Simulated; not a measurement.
# Dielectric response of Li2Se (110) films, part 2 of 4

Wanted: ε of antifluorite Li2Se (110) by finite fields on slabs, and the band edges against the vacuum where run.

Plane-wave DFT, PBEsol, built-in PAW.

So far, gap on the k-mesh (eV): step 2 (relaxing the slab, 12 atoms, units 4) 3.16.

## 3. Atoms held, 12 atoms, units 4, field 0.05 V/Å

A sawtooth potential applies the field, turning back in the middle of the vacuum. With the dipole correction the typed value is the field outside the slab. The induced dipole is small, so the SCF threshold is tight.

Contents of input.yaml:

```yaml
crystal:
  lattice:
    - [4.24264069, 0.0, 0.0]
    - [0.0, 6.0, 0.0]
    - [0.0, 0.0, 24.3639610307]
  atoms:
    - { symbol: Se, position: [0.5, 0.5, 0.3729044507] }
    - { symbol: Li, position: [0.0, 0.7220523134, 0.3769613437] }
    - { symbol: Li, position: [0.0, 0.2779476866, 0.3769613437] }
    - { symbol: Se, position: [0.0, 0.0, 0.4548410481] }
    - { symbol: Li, position: [0.5, 0.2517169842, 0.457243368] }
    - { symbol: Li, position: [0.5, 0.7482830158, 0.457243368] }
    - { symbol: Se, position: [0.5, 0.5, 0.5451589513] }
    - { symbol: Li, position: [0.0, 0.7517169832, 0.5427566332] }
    - { symbol: Li, position: [0.0, 0.2482830168, 0.5427566332] }
    - { symbol: Se, position: [0.0, 0.0, 0.6270955509] }
    - { symbol: Li, position: [0.5, 0.2220523101, 0.6230386545] }
    - { symbol: Li, position: [0.5, 0.7779476899, 0.6230386545] }
kpoints:
  mp_grid: { grid: [6, 6, 1] }
hamiltonian:
  xc: pbesol
scf:
  occupations: { method: fixed }
  convergence: { dr2_threshold: 1.0e-10 }
efield:
  axis: 3
  dipole_correction: true
  ramp_position: 0.97
  ramp_width: 0.06
  amplitude: 0.05
output:
  write_potential: true
  write_density: true
  volumetric_format: npy
```

On the command line:

```bash
$ dft run input.yaml --threads 4 --pin off --max-ram 12288MiB --backend cpu --events-out ev --progress --plain --runs-dir out
```

Numbers of over 12 decimals in the logs are rounded to 6 here.

Output:

```text
[...]
Crystal: 12 atoms, lattice volume = 620.205 Å³
Basis set: ecut = 420 eV, 12083 PW (Γ)
Bands: 56, of which v1, the nominal top of the filled ones, is band 44 counted from 1 (43 counted from 0)
Symmetry: 4 space group operations
k-points: 16 of 36
[...]
SCF iter   1: F=—  HF=-23336.762726 eV  |F-HF|=—  |Δ(HF+E_count)|=         —  Δρ=1.80e-2  dr2=6.80e0  ethr=3.10e-3  p=0.063 e·Å  D=1.84e-2 V/Å  ΔV_dip=-0.45 eV  dr2_dipole=3.81e-4  V_vac-E_F(+/−)=9.70/9.04 eV  ⟨swp⟩=5.6  Hψ=3034  notcnv=0  defer=155
[...]
SCF iter  13: F=-23334.373517 eV  HF=-23334.373517 eV  |F-HF|=4.00e-11  |Δ(HF+E_count)|=  3.06e-10  Δρ=2.95e-8  dr2=6.01e-12  ethr=1.00e-12  p=0.051 e·Å  D=1.48e-2 V/Å  ΔV_dip=-0.36 eV  dr2_dipole=1.06e-18  V_vac-E_F(+/−)=5.63/4.88 eV  ⟨swp⟩=2.5  Hψ=1686  notcnv=0
[...]
SCF 1 converged in 13 iterations: F = -23334.373517 eV  dr2 = 6.01e-12
[...]
SCF converged after 13 iterations
[...]
Free energy (F): -23334.373517 eV
[...]
Internal energy: -23334.373517 eV  (E = F + TS)
E sigma→0 (E₀):  -23334.373517 eV
Fermi energy:    -2.259960 eV
Dipole field:    D = 0.014777 V/Å  (p = 0.050649 e·Å, saw-weighted, corrected)
Work function:   not extracted (applied field tilts the vacuum); planar V_es + V_field profile in the machine report
[...]
--- Band table (eV; the first three rows and the last of 16) ---
  k-point 0: bands = [... 40 lower, -2.6625, -2.4876, -2.3142, -2.2600, 0.8977, 1.1298, 1.6840, 2.3551, ... 8 higher]
  k-point 1: bands = [... 40 lower, -2.5267, -2.4689, -2.4154, -2.3710, 1.1634, 1.2377, 1.7718, 2.3438, ... 8 higher]
  k-point 2: bands = [... 40 lower, -2.6669, -2.6169, -2.5277, -2.4017, 1.5183, 1.6480, 2.0690, 2.3750, ... 8 higher]
  k-point 15: bands = [... 40 lower, -2.8148, -2.7761, -2.5293, -2.4682, 2.5076, 2.5961, 2.7533, 2.8110, ... 8 higher]
```

Elapsed: 21 s, on 4 threads of Arm Neoverse V1, shared host; peak memory 1.4 GiB; 83 s of CPU time.

In the SCF lines HF is the Harris–Foulkes energy and dr2 the Hartree energy of the density residual, in eV; the loop may stop once dr2 is under the threshold and the program's other checks hold. Hψ counts applications of the Hamiltonian.

This step gave:

| Property | Result |
| --- | --- |
| gap on the k-mesh | 3.158 eV |
| dipole along the normal | 0.05065 e·Å |

The dipole is 0.0506 e·Å, and the gap on the mesh 3.158 eV.

## 4. Single point, 12 atoms, units 4, field -0.05 V/Å

input.yaml: that of step 3 with these lines changed.

```diff
@@ -30,3 +30,3 @@
   ramp_width: 0.06
-  amplitude: 0.05
+  amplitude: -0.05
 output:
```

Output:

```text
[...]
Crystal: 12 atoms, lattice volume = 620.205 Å³
Basis set: ecut = 420 eV, 12083 PW (Γ)
Bands: 56, of which v1, the nominal top of the filled ones, is band 44 counted from 1 (43 counted from 0)
Symmetry: 4 space group operations
k-points: 16 of 36
[...]
k-point 0: bands = [... 40 lower, -2.6625, -2.4876, -2.3142, -2.2600, 0.8977, 1.1298, 1.6840, 2.3551, ... 8 higher]
  k-point 1: bands = [... 40 lower, -2.5267, -2.4689, -2.4154, -2.3710, 1.1634, 1.2377, 1.7718, 2.3437, ... 8 higher]
  k-point 2: bands = [... 40 lower, -2.6669, -2.6169, -2.5277, -2.4017, 1.5184, 1.6480, 2.0690, 2.3750, ... 8 higher]
  k-point 15: bands = [... 40 lower, -2.8148, -2.7761, -2.5293, -2.4682, 2.5076, 2.5961, 2.7533, 2.8110, ... 8 higher]
[key lines of the parts left out:]
SCF converged after 13 iterations
Free energy (F): -23334.373516 eV
Fermi energy:    -2.259963 eV
Dipole field:    D = -0.014776 V/Å  (p = -0.050644 e·Å, saw-weighted, corrected)
```

Wall time 21 s (4 threads); peak memory 1.4 GiB.

The dipole is -0.0506 e·Å, and the gap on the mesh 3.158 eV.

## 5. Response with the atoms held, 12 atoms, units 4

This step: plane-wave DFT, PBEsol, built-in PAW; response to a field along the normal, atoms held.

The two fields give this film's response with the atoms held: the electronic part.

This step gave:

```yaml
equivalent_conductor_thickness_p_eps_0ae: 7.200 Å
distance_between_the_outer_atoms: 6.193 Å
thickness: 8.485 Å
```

Local field over the applied field, running mean. From the potentials at -0.05 and 0.05 V/Å; running mean over 2.121 Å, taken twice. The local field over applied field by z:

z (Å), local field over applied field and a bar from the least value:
```
      4.5      0.997 ##############################
      5.0      0.991 ##############################
      5.5      0.977 #############################
      6.0      0.946 ############################
      6.5      0.886 ##########################
      7.0      0.792 ######################
      7.5      0.667 ##################
      8.0      0.523 #############
      8.5      0.385 #######
      9.0      0.276 ###
      9.5      0.208 #
     10.0      0.182 
     10.5      0.189 
     11.0      0.209 #
     11.5      0.229 ##
     12.0      0.241 ##
     12.5      0.239 ##
     13.0      0.224 ##
     13.5      0.203 #
     14.0      0.185 
     14.5      0.185 
     15.0      0.222 #
     15.5      0.302 ####
     16.0      0.420 #########
     16.5      0.563 ##############
     17.0      0.704 ###################
     17.5      0.821 ########################
     18.0      0.906 ###########################
     18.5      0.956 ############################
     19.0      0.982 #############################
     19.5      0.993 ##############################
     20.0      0.997 ##############################
```

The induced electron density oscillates, so the rows of the table below give means over windows of 1 Å about each position, cut where the curve ends. Its maxima inside the range that stand out by 2 % of the span (Å: e/Å³ per V/Å): 8.0: 0.00273, 11.8: 2.1e-4, 13.9: 0.00111. Its minima: 10.4: -0.00111, 12.6: -2.1e-4, 16.4: -0.00273.

Electrons, planar mean, per unit field. Table of induced electron density by z; means over each step:

```
z (Å)  induced electron density (e/Å³ per V/Å)
    5                                   3.3e-5
    6                                   2.3e-4
    7                                  0.00121
    8                                  0.00239
    9                                   9.4e-4
   10                                  -2.6e-4
   11                                  -4.6e-4
   12                                   6.2e-5
   13                                   8.3e-5
   14                                   7.3e-4
   15                                  -6.6e-4
   16                                 -0.00194
   17                                 -0.00185
   18                                  -4.4e-4
   19                                  -6.9e-5
   20                                  -1.1e-5
```

By hand: between -0.05 and 0.05 V/Å the dipole changes by 0.1013 e·Å, a slope of 1.013 e·Å²/V. A perfect conductor of thickness t has p = ε₀AEt, so t = 180.95 × 1.013 / 25.456 = 7.20 Å (e/ε₀ = 180.95 V·Å, A in Å²).

The induced dipole is that of a conductor 7.20 Å thick.

## 6. Relaxing in the field, 12 atoms, field 0.05 V/Å

This step: plane-wave DFT, PBEsol, built-in PAW.

Now the atoms may follow the field. A weak field makes forces of meV/Å to tens of meV/Å, so the force tolerance is set well below the usual one.

input.yaml: that of step 4 with these lines changed.

```diff
@@ -30,3 +30,6 @@
   ramp_width: 0.06
-  amplitude: -0.05
+  amplitude: 0.05
+relax:
+  f_tol: 0.0006
+  max_steps: 70
 output:
```

Output:

```text
[...]
Crystal: 12 atoms, lattice volume = 620.205 Å³
Basis set: ecut = 420 eV, 12083 PW (Γ), exchange–correlation on 60×90×360 points (8 copies of the dense FFT grid, shifted against one another)
Bands: 56, of which v1, the nominal top of the filled ones, is band 44 counted from 1 (43 counted from 0)
Symmetry: 4 space group operations
k-points: 16 of 36
[...]
SCF iter   1: F=—  HF=-23336.762415 eV  |F-HF|=—  |Δ(HF+E_count)|=         —  Δρ=1.80e-2  dr2=6.81e0  ethr=3.10e-3  p=0.063 e·Å  D=1.84e-2 V/Å  ΔV_dip=-0.45 eV  dr2_dipole=3.84e-4  V_vac-E_F(+/−)=9.70/9.04 eV  ⟨swp⟩=5.8  Hψ=3011  notcnv=0  defer=156
[...]
SCF iter  13: F=-23334.373501 eV  HF=-23334.373501 eV  |F-HF|=5.09e-11  |Δ(HF+E_count)|=  2.87e-10  Δρ=2.93e-8  dr2=5.78e-12  ethr=1.00e-12  p=0.051 e·Å  D=1.48e-2 V/Å  ΔV_dip=-0.36 eV  dr2_dipole=1.12e-15  V_vac-E_F(+/−)=5.63/4.88 eV  ⟨swp⟩=6.1  Hψ=3537  notcnv=0
SCF 1 converged in 13 iterations: F = -23334.373501 eV  dr2 = 5.78e-12
[...]
relax step   1: F+E_penalty+E_count = -23334.37350093 eV  Δ(F+E_penalty+E_count) = +0.000e0 eV  max|allowed force component| = 2.211e-2 eV/Å  Δτ_max = 0.0000 Å  (13 SCF iters, accepted)
[...]
SCF iter   8: F=-23334.373671 eV  HF=-23334.373671 eV  |F-HF|=6.55e-11  |Δ(HF+E_count)|=   1.35e-9  Δρ=5.44e-8  dr2=1.26e-11  ethr=1.00e-12  p=0.060 e·Å  D=1.76e-2 V/Å  ΔV_dip=-0.43 eV  dr2_dipole=5.91e-13  V_vac-E_F(+/−)=5.60/4.91 eV  ⟨swp⟩=7.0  Hψ=3928  notcnv=0
SCF 2 converged in 8 iterations: F = -23334.373671 eV  dr2 = 1.26e-11
[...]
relax step   2: F+E_penalty+E_count = -23334.37367072 eV  Δ(F+E_penalty+E_count) = -1.698e-4 eV  max|allowed force component| = 6.272e-3 eV/Å  Δτ_max = 0.0059 Å  (8 SCF iters, accepted)
SCF iter   1: F=—  HF=-23334.373660 eV  |F-HF|=—  |Δ(HF+E_count)|=         —  Δρ=2.14e-5  dr2=1.67e-5  ethr=4.88e-7  p=0.060 e·Å  D=1.76e-2 V/Å  ΔV_dip=-0.43 eV  dr2_dipole=8.44e-6  V_vac-E_F(+/−)=5.60/4.91 eV  ⟨swp⟩=2.3  Hψ=1403  notcnv=0  defer=160
[...]
SCF iter   7: F=-23334.373692 eV  HF=-23334.373692 eV  |F-HF|=8.37e-11  |Δ(HF+E_count)|=  8.40e-10  Δρ=5.82e-8  dr2=2.72e-11  ethr=1.00e-12  p=0.058 e·Å  D=1.70e-2 V/Å  ΔV_dip=-0.41 eV  dr2_dipole=1.68e-12  V_vac-E_F(+/−)=5.60/4.91 eV  ⟨swp⟩=6.8  Hψ=3625  notcnv=0
SCF 3 converged in 7 iterations: F = -23334.373692 eV  dr2 = 2.72e-11
relax step   3: F+E_penalty+E_count = -23334.37369156 eV  Δ(F+E_penalty+E_count) = -2.084e-5 eV  max|allowed force component| = 1.528e-3 eV/Å  Δτ_max = 0.0016 Å  (7 SCF iters, accepted)
SCF iter   1: F=—  HF=-23334.373658 eV  |F-HF|=—  |Δ(HF+E_count)|=         —  Δρ=4.68e-6  dr2=3.27e-7  ethr=1.03e-8  p=0.058 e·Å  D=1.70e-2 V/Å  ΔV_dip=-0.41 eV  dr2_dipole=1.02e-7  V_vac-E_F(+/−)=5.60/4.91 eV  ⟨swp⟩=2.0  Hψ=1401  notcnv=0  defer=122
[...]
SCF iter   5: F=-23334.373693 eV  HF=-23334.373693 eV  |F-HF|=3.57e-10  |Δ(HF+E_count)|=   1.75e-9  Δρ=9.98e-8  dr2=5.92e-11  ethr=1.00e-12  p=0.058 e·Å  D=1.70e-2 V/Å  ΔV_dip=-0.41 eV  dr2_dipole=6.00e-14  V_vac-E_F(+/−)=5.60/4.91 eV  ⟨swp⟩=5.0  Hψ=4005  notcnv=0
SCF 4 converged in 5 iterations: F = -23334.373693 eV  dr2 = 5.92e-11
relax step   4: F+E_penalty+E_count = -23334.37369294 eV  Δ(F+E_penalty+E_count) = -1.378e-6 eV  max|allowed force component| = 3.310e-4 eV/Å  Δτ_max = 0.0004 Å  (5 SCF iters, accepted)
NSCF: frozen V_eff on 16 k-points
the search or the solves at the SCF's close may have found levels that the self-consistency loop had missed (the run counts none). By its estimate they hold under 1e-12 electrons; where the run keeps them, the occupations were computed again with them
the band table was solved once a step of the walk had ended and its energy, with any forces and stress, was formed, with the checks that follow a solve (5773 applications of the Hamiltonian). They found nothing against the state; the energy, forces and stress were not computed again (output.eigenvalues in the input reference)
[...]
SCF converged after 5 iterations
[...]
Free energy (F): -23334.373693 eV
[...]
Internal energy: -23334.373693 eV  (E = F + TS)
E sigma→0 (E₀):  -23334.373693 eV
Fermi energy:    -2.260776 eV
Dipole field:    D = 0.016980 V/Å  (p = 0.058197 e·Å, saw-weighted, corrected)
Work function:   not extracted (applied field tilts the vacuum); planar V_es + V_field profile in the machine report
[...]
--- Forces (eV/Å), atoms counted from 1 ---
  atom   1  Se     0.00000000     0.00000000    -0.00019121
  atom   2  Li    -0.00000000     0.00015534     0.00013120
  atom   3  Li     0.00000000    -0.00015534     0.00013120
  atom   4  Se     0.00000000    -0.00000000    -0.00033096
  atom   5  Li    -0.00000000    -0.00027859     0.00011643
  atom   6  Li     0.00000000     0.00027859     0.00011643
  atom   7  Se     0.00000000     0.00000000    -0.00030149
  atom   8  Li    -0.00000000     0.00024098     0.00011880
  atom   9  Li     0.00000000    -0.00024098     0.00011880
  atom  10  Se     0.00000000    -0.00000000    -0.00021971
  atom  11  Li    -0.00000000    -0.00011234     0.00015539
  atom  12  Li     0.00000000     0.00011234     0.00015539
  max |Σ_I F_I| component: 2.77e-7 eV/Å
--- Band table (eV; the first three rows and the last of 16) ---
  k-point 0: bands = [... 40 lower, -2.6631, -2.4857, -2.3144, -2.2608, 0.9006, 1.1297, 1.6840, 2.3559, ... 8 higher]
  k-point 1: bands = [... 40 lower, -2.5242, -2.4680, -2.4165, -2.3725, 1.1713, 1.2331, 1.7710, 2.3447, ... 8 higher]
  k-point 2: bands = [... 40 lower, -2.6580, -2.6252, -2.5294, -2.4017, 1.5259, 1.6444, 2.0670, 2.3763, ... 8 higher]
  k-point 15: bands = [... 40 lower, -2.8033, -2.7871, -2.5163, -2.4800, 2.5266, 2.5779, 2.7633, 2.8044, ... 8 higher]
--- Relaxed structure (4 steps of the walk, 4 accepted, 0 SCFs on fresh bases) ---
  F+E_penalty+E_count = -23334.37369294 eV   max|allowed force component| = 3.310e-4 eV/Å
  atoms:
    - { symbol: Se, position: [0.500000, 0.5, 0.372743] }
    - { symbol: Li, position: [0, 0.722027, 0.377055] }
    - { symbol: Li, position: [0, 0.277973, 0.377055] }
    - { symbol: Se, position: [0, 0, 0.454753] }
    - { symbol: Li, position: [0.500000, 0.251718, 0.457257] }
    - { symbol: Li, position: [0.500000, 0.748282, 0.457257] }
    - { symbol: Se, position: [0.500000, 0.5, 0.545085] }
    - { symbol: Li, position: [0, 0.751638, 0.542776] }
    - { symbol: Li, position: [0, 0.248362, 0.542776] }
    - { symbol: Se, position: [0, 0, 0.626918] }
    - { symbol: Li, position: [0.500000, 0.222123, 0.623163] }
    - { symbol: Li, position: [0.500000, 0.777877, 0.623163] }
```

Wall time 47 s (4 threads); peak memory 1.2 GiB.

Hardly anything moved in the relaxation; the energy changed by under 0.2 meV an atom.

This step gave:

| Property | Result |
| --- | --- |
| gap on the k-mesh | 3.161 eV |
| dipole along the normal | 0.05820 e·Å |

The relaxation took 4 steps and lowered the energy by 1.9e-4 eV; the largest force on the free atoms ends at 3.3e-4 eV/Å.

The dipole is 0.0582 e·Å, and the gap on the mesh 3.161 eV.

## 7. Field on, atoms free, 12 atoms, field -0.05 V/Å

The opposite sign, again from the field-free geometry; the difference of the two cancels what relaxes without a field.

input.yaml: that of step 6 with these lines changed.

```diff
@@ -30,3 +30,3 @@
   ramp_width: 0.06
-  amplitude: 0.05
+  amplitude: -0.05
 relax:
```

Output:

```text
[...]
Crystal: 12 atoms, lattice volume = 620.205 Å³
Basis set: ecut = 420 eV, 12083 PW (Γ), exchange–correlation on 60×90×360 points (8 copies of the dense FFT grid, shifted against one another)
Bands: 56, of which v1, the nominal top of the filled ones, is band 44 counted from 1 (43 counted from 0)
Symmetry: 4 space group operations
k-points: 16 of 36
[...]
- { symbol: Li, position: [0.500000, 0.251638, 0.457224] }
    - { symbol: Li, position: [0.500000, 0.748362, 0.457224] }
    - { symbol: Se, position: [0.500000, 0.5, 0.545247] }
    - { symbol: Li, position: [0, 0.751718, 0.542743] }
    - { symbol: Li, position: [0, 0.248282, 0.542743] }
    - { symbol: Se, position: [0, 0, 0.627257] }
    - { symbol: Li, position: [0.500000, 0.222027, 0.622945] }
    - { symbol: Li, position: [0.500000, 0.777973, 0.622945] }
[key lines of the parts left out:]
SCF converged after 5 iterations
Free energy (F): -23334.373693 eV
Fermi energy:    -2.260776 eV
Dipole field:    D = -0.016979 V/Å  (p = -0.058196 e·Å, saw-weighted, corrected)
```

It took 47 s on 4 threads; peak memory 1.2 GiB.

Hardly anything moved in the relaxation; the energy changed by under 0.2 meV an atom.

The relaxation took 4 steps and lowered the energy by 1.9e-4 eV; the largest force on the free atoms ends at 3.3e-4 eV/Å.

The dipole is -0.0582 e·Å, and the gap on the mesh 3.161 eV.

## 8. Response with the atoms relaxed, 12 atoms, units 4

This step: plane-wave DFT, PBEsol, built-in PAW; response to a field along the normal, atoms relaxed.

The two relaxed runs give the static response.

This step gave:

```yaml
equivalent_conductor_thickness_p_eps_0ae: 8.274 Å
```

Local field over the applied field, running mean. From the potentials at -0.05 and 0.05 V/Å; running mean over 2.121 Å, taken twice. Local field over applied field against z:

z (Å), local field over applied field and a bar:
```
      4.5      0.997 ##############################
      5.0      0.990 ##############################
      5.5      0.974 #############################
      6.0      0.927 ############################
      6.5      0.841 #########################
      7.0      0.747 ######################
      7.5      0.588 #################
      8.0      0.431 ############
      8.5      0.301 #######
      9.0      0.143 ##
      9.5      0.078 
     10.0      0.070 
     10.5      0.076 
     11.0      0.124 ##
     11.5      0.164 ###
     12.0      0.165 ###
     12.5      0.164 ###
     13.0      0.159 ###
     13.5      0.107 #
     14.0      0.071 
     14.5      0.075 
     15.0      0.083 
     15.5      0.183 ####
     16.0      0.337 #########
     16.5      0.471 #############
     17.0      0.635 ##################
     17.5      0.778 #######################
     18.0      0.863 ##########################
     18.5      0.945 ############################
     19.0      0.980 #############################
     19.5      0.993 ##############################
     20.0      0.997 ##############################
```

The induced dipole is that of a conductor 8.27 Å thick.

(Part 2 of 4 ends here.)

[Logs are printed without paths, hosts, clocks, repeated set-up lines and the standing remarks that a program may print on its own settings, such as how far it seeks lower states.]

[Hosts, paths, dates, database ids (printed as entryN), source tags and the programs' standing remarks are cut or masked in the printed files.]

[Maps of the electrostatic potential energy from the program leave out the sawtooth potential of an applied field or a dipole correction, so their vacuum need not be flat; planar profiles and work functions include it.]
